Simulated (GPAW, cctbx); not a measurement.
# BiCO: deformation density and structure factors from DFT

Question: by how much does bonding change the X-ray structure factors of BiCO, how firmly does DFT give the change, and what does a routine refinement make of it?

The start was made by putting kin elements into a known structure type; the compound need not exist, or be stable, in this form. All numbers below are calculated.

**1. Find the equilibrium geometry**

The density hangs on the geometry, so cell and atoms are relaxed first, with the symmetry held. The cutoff is set higher than for the density because stress converges slowly with plane waves.

Settings: GPAW 26.7.0, PBE, 900 eV, 4×4×4 k-points, Fermi–Dirac width 0.05 eV, BFGS to 0.03 eV/Å.

```text
cell
1.0
     0.000000000   -4.483000000    0.000000000
     4.483000000    0.000000000    0.000000000
    -2.241500000    2.241500000    5.873000000
Bi O C
2 2 2
Direct
0.767700000 0.267700000 0.535400000
0.017700000 0.017700000 0.035400000
0.534100000 0.034100000 0.068200000
0.784100000 0.784100000 0.568200000
0.208600000 0.208600000 0.417200000
0.958600000 0.458600000 0.917200000
```

```console
$ OMP_NUM_THREADS=1 mpirun -n 4 gpaw python run.py > gpaw.log
```

```text
BFGS:    0      -30.923193        0.817943
BFGS:    1      -30.952847        0.769616
BFGS:    2      -31.205972        0.603702
BFGS:    3      -31.252779        0.624416
...
BFGS:   12      -31.385984        0.100532
BFGS:   13      -31.388998        0.035074
BFGS:   14      -31.389347        0.006266
cell  4.2201 4.2201 6.9581  107.65 107.65 90.00
volume 111.945 A^3, largest force 0.002 eV/A, largest stress 0.05 GPa
```

After 14 steps the volume has changed by -5.2 % and the energy by -0.466 eV; the largest stress left is 0.05 GPa. It took 12 min on 4 cores of Arm Neoverse V2 (shared host), peak memory 1.8 GiB.

Relaxed structure: I4_1md (no. 109), a = 4.2201 Å, b = 4.2201 Å, c = 12.5714 Å, α = 90.00°, β = 90.00°, γ = 90.00°.

```
atom  mult.    x    y       z
 Bi1      4    0  1/2  0.0108
  O1      4  1/2    0  0.3067
  C1      4  1/2  1/2  0.4429
```

**2. Density and charge transfer**

X-rays see the whole electron density, so the PAW density is rebuilt with its core regions. Subtracting spherical free atoms from the same code cancels the cores and leaves the deformation density Δρ, the part due to bonding.

Settings: PBE, 550 eV, 5×5×5 k-points, Fermi–Dirac width 0.05 eV; primitive cell of 6 atoms.

```console
$ OMP_NUM_THREADS=1 mpirun -n 4 gpaw python run.py > gpaw.log
```

```text
|iter:   1|       0s |  -35.227861 | -0.19 |       |
|iter:   2|       2s |  -33.873366 | -1.74 | -0.93 |
|iter:   3|       5s |  -30.905138 | -1.10 | -0.98 |
...
|iter:   9|      21s |  -30.909977c| -6.40 | -4.16c|
|iter:  10|      23s |  -30.909979c| -7.22 | -4.66c|
|iter:  11|      24s |  -30.909979c| -7.95c| -5.28c|
```

```text
gpts.py:43: UserWarning: Initial realspace grid (24,24,40) inconsistent with symmetries.
gpts.py:43: UserWarning: Initial realspace grid (24,24,40) inconsistent with symmetries.
gpts.py:43: UserWarning: Initial realspace grid (24,24,40) inconsistent with symmetries.
gpts.py:43: UserWarning: Initial realspace grid (24,24,40) inconsistent with symmetries.
gpts.py:70: UserWarning: Using symmetrized grid: (40,40,40).
gpts.py:70: UserWarning: Using symmetrized grid: (40,40,40).
gpts.py:70: UserWarning: Using symmetrized grid: (40,40,40).
gpts.py:70: UserWarning: Using symmetrized grid: (40,40,40).
grid (80, 80, 80)  electrons 194.000  moved by bonding 1.649 e
deformation density beyond 0.5 A of the nuclei: max 0.236, min -0.094 e/A^3
atom        x       y       z   Voronoi charge  moment
Bi1    0.5108  0.0108  0.0215      0.485       0.00
Bi2    0.7608  0.7608  0.5215      0.485       0.00
O 3    0.3067  0.8067  0.6135     -0.295       0.00
O 4    0.5567  0.5567  0.1135     -0.295       0.00
C 5    0.9429  0.9429  0.8858     -0.190       0.00
C 6    0.6929  0.1929  0.3858     -0.190       0.00
mean inner potential of superposed free atoms 15.460 V
total magnetic moment 0.000 muB
```

Deformation density in a plane through the shortest contact of the Bi atom at the origin, in 0.01 e/Å³ (clipped at ±99); x from -1.6 to 3.8 Å, y from 2.4 down to -2.4 Å:

```text
 -3  -5  -4   2   8   .   .   .  15  12   0  10   .   .   2  -3
  8   2  -2  -1   2   6   .   .   8   7  -2  -2  -1   5  -3   4
 15   5   0  -1   5  17  21   7   1   0  -4  -6  -4  -5  -1  11
  .   7   1  -4   0  10  12   4  -1  -2  -1   0  -2  -4  -1   5
  .  12   1  -9  -6  -2  -4  -4  -2   2   7  10   6   0  -2   1
 10   7  -4   1   .   .  -4  -8   2   6   .   .   8   2  -2   2
  1  -3  -4   7   .   .   8  -4   8  12   .   .   4   5  -4  -4
 -3  -6  -7   1   .   .   2  -5   5  11   .   .  14   5  -7  -7
 -3  -5  -7  -6  -2  -2  -7  -6  -1   5   6   8   7  -3   0   .
 -1  -1  -1  -2  -4  -6  -6  -5  -2   0   1   0  -3  -7   3   .
  1   5   8   9   5   0  -2  -2  -2  -1  -1  -2  -5  -8  -2   1
  5  11  19  15  13   6   1  -1  -1  -1  -1  -2  -4  -6  -7  -5
  7  20   .   .  22   8   2   0   0  -1  -1  -1   0   0   0  -1
```

Atoms in or within 0.15 Å of the plane: Bi (0.0, 0.0), O (2.2, 0.0), C (0.6, 2.2) Å. Dots mark points within about 0.45 Å of a nucleus; large values next to them are atomic features.

O gains most (-0.29 e) and Bi loses most (+0.48 e), as electronegativity suggests. Such charges fall far short of formal ones, since overlapping free atoms already put density on their neighbours. Along the shortest contact from the Bi atom at the map's origin, Bi–O at 2.19 Å, Δρ is 0.00 e/Å³ at the midpoint and highest, +0.14, 1.54 Å from Bi (points within 0.5 Å of a nucleus left out): little sits at the middle, as in a polar contact, whose build-up shifts to the more electronegative atom. At the midpoints of other shortest contacts it is +0.09 (Bi–C, 2.28 Å) and -0.02 (O–C, 2.72 Å) e/Å³. Point values carry grid noise of about 0.01 e/Å³. The run needed 11 iterations, 36 s.

**3. Structure factors**

The Fourier components of Δρ, added to those of the free atoms, give the static X-ray structure factors; the Mott–Bethe relation turns them into the Fourier components V of the potential that fast electrons feel.

```text
static structure factors of the conventional cell: F in electrons, V (Mott-Bethe) in volts
   h  k  l      d  |F| table  |F| free   |F| DFT   change   |V| free  |V| DFT  change %
   1  0  1  4.0007   227.361   227.174   227.283    0.110     6.927    6.895     -0.5
   0  0  4  3.1428   302.449   302.231   302.429    0.198     7.999    7.963     -0.5
   1  0  3  2.9735   182.020   182.012   180.438   -1.574     3.532    3.813      8.0
   1  1  2  2.6957   256.035   256.038   254.568   -1.470     4.972    5.190      4.4
   1  0  5  2.1600   213.355   213.233   214.146    0.913     5.606    5.517     -1.6
   2  0  0  2.1101   301.339   301.182   302.811    1.629     7.913    7.765     -1.9
   2  0  2  2.0004     0.000     0.000     0.576    0.576     0.000    0.047        -
   2  1  1  1.8664   190.317   190.277   190.608    0.331     4.138    4.114     -0.6
   2  0  4  1.7518   259.580   259.514   259.682    0.167     5.167    5.157     -0.2
   2  1  3  1.7208   162.567   162.552   162.397   -0.154     2.366    2.374      0.3
   1  1  6  1.7148   263.660   263.644   263.851    0.207     5.663    5.649     -0.2
   1  0  7  1.6525   164.606   164.611   164.653    0.042     2.649    2.649     -0.0
   0  0  8  1.5714   225.313   225.270   225.949    0.680     3.260    3.230     -0.9
   2  1  5  1.5094   186.106   186.088   185.976   -0.113     4.004    4.010      0.1
```

The largest X-ray change among the ordinary reflections is +1.63 e on 200, 0.5 % of |F|. For electrons V goes as (Z − F)/g², so a change of F counts against Z − F, which is small at low angle and wherever the atoms' terms cancel: |V| of 103 moves by +8.0 % (3.53 to 3.81 V) against -0.9 % in |F|. 202 vanishes for spherical atoms and reaches 0.58 e through aspherical density alone. The last three rows still change by up to 0.68 e; the table stops while the angles are still low. The tabulated Hartree–Fock atoms differ from the free DFT atoms by up to 0.22 e, so the choice of reference atom matters too.

**4. Convergence**

Cutoff and k-mesh: one is changed at a time, to find what the result needs.

| run | ΔF 200 (e) | ΔF 103 (e) | ΔF 112 (e) | q(O) (e) | moved (e) | time |
| --- | --- | --- | --- | --- | --- | --- |
| 550 eV 5×5×5 | +1.629 | -1.574 | -1.470 | -0.295 | 1.649 | 36 s |
| 250 eV 5×5×5 | +0.758 | -1.195 | -0.904 | -0.243 | 2.004 | 18 s |
| 350 eV 5×5×5 | +1.430 | -1.495 | -1.350 | -0.282 | 1.710 | 16 s |
| 750 eV 5×5×5 | +1.638 | -1.577 | -1.476 | -0.296 | 1.640 | 68 s |
| 550 eV 2×2×2 | +1.671 | -1.517 | -1.446 | -0.286 | 1.675 | 14 s |
| 550 eV 3×3×3 | +1.617 | -1.565 | -1.444 | -0.292 | 1.635 | 17 s |

Within 0.03 e of the base on all three: 550 eV 3×3×3 and 750 eV 5×5×5. The largest error, 0.871 e, comes with 250 eV 5×5×5. The moved charge is off by up to 22 % among these runs. Times are from shared hosts.

**5. What a spherical-atom refinement makes of it**

Routine crystallography fits spherical atoms. To see the bias, intensities are simulated from tabulated atoms plus the DFT change ΔF, so that bonding alone can misfit (7006 reflections of the full sphere, merged to the counts below, to 0.4 Å, 1 % proportional noise plus counting noise, assumed isotropic U as listed, Δρ smeared by the mean U) and refined with cctbx over different ranges.

```
                    range  data      R1  GooF  U Bi1 (true 0.0039)  U O1 (true 0.0086)  U C1 (true 0.0091)  largest shift (Å)  Δρ max, min (e/Å³)
                 all data  1054  0.0031  0.96               0.0039              0.0085              0.0090             0.0010         0.61, -0.29
 low resolution, d > 0.84   127  0.0025  1.06               0.0039              0.0080              0.0090             0.0049         0.21, -0.15
     high order, d < 0.75   878  0.0033  0.94               0.0039              0.0085              0.0091             0.0014         0.39, -0.23
occupancies free, d > 0.7   211  0.0025  1.03               0.0039              0.0085              0.0088             0.0009         0.31, -0.15
```

With all data GooF is 0.96, so at this noise the bonding hardly shows; the top residual peak lies 2.19 Å from O and 2.19 Å from O. No U is off by more than 3 s.u. at low resolution. With Bi1 held at 1 and the scale free, the other occupancies refine to O1 1.000(0.070) and C1 1.000(0.117), within three s.u. of full. Reflections that vanish for spherical atoms get no phase and drop out of the difference map, which therefore understates the bond peaks.

**6. Answer**

Bonding moves 1.65 e in the primitive cell of BiCO and changes the ordinary structure factors of the conventional cell in the table above by at most 1.63 e (200, 0.5 %), and among reflections above 2 % of the strongest by up to 0.9 % (103); it gives 202, zero for spherical atoms, 0.58 e. The shortest bond, Bi–O, has Δρ = 0.00 e/Å³ at its midpoint, low for a shared bond; with the charge transfer this is a polar contact. Within 0.03 e of the base on all three: 550 eV 3×3×3 and 750 eV 5×5×5. The largest error, 0.871 e, comes with 250 eV 5×5×5. The moved charge is off by up to 22 % among these runs. With all data GooF is 0.96, so at this noise the bonding hardly shows. Limits: static density, frozen cores, no spin–orbit coupling.

[Outputs are excerpts: Python notices, other lines and further rows are left out; steps that failed or that the build refused (PBEsol, TPSS) are not shown.]

[Logs are printed without paths, hosts, clocks, repeated set-up lines and the standing remarks that a program may print on its own settings, such as how far it seeks lower states.]
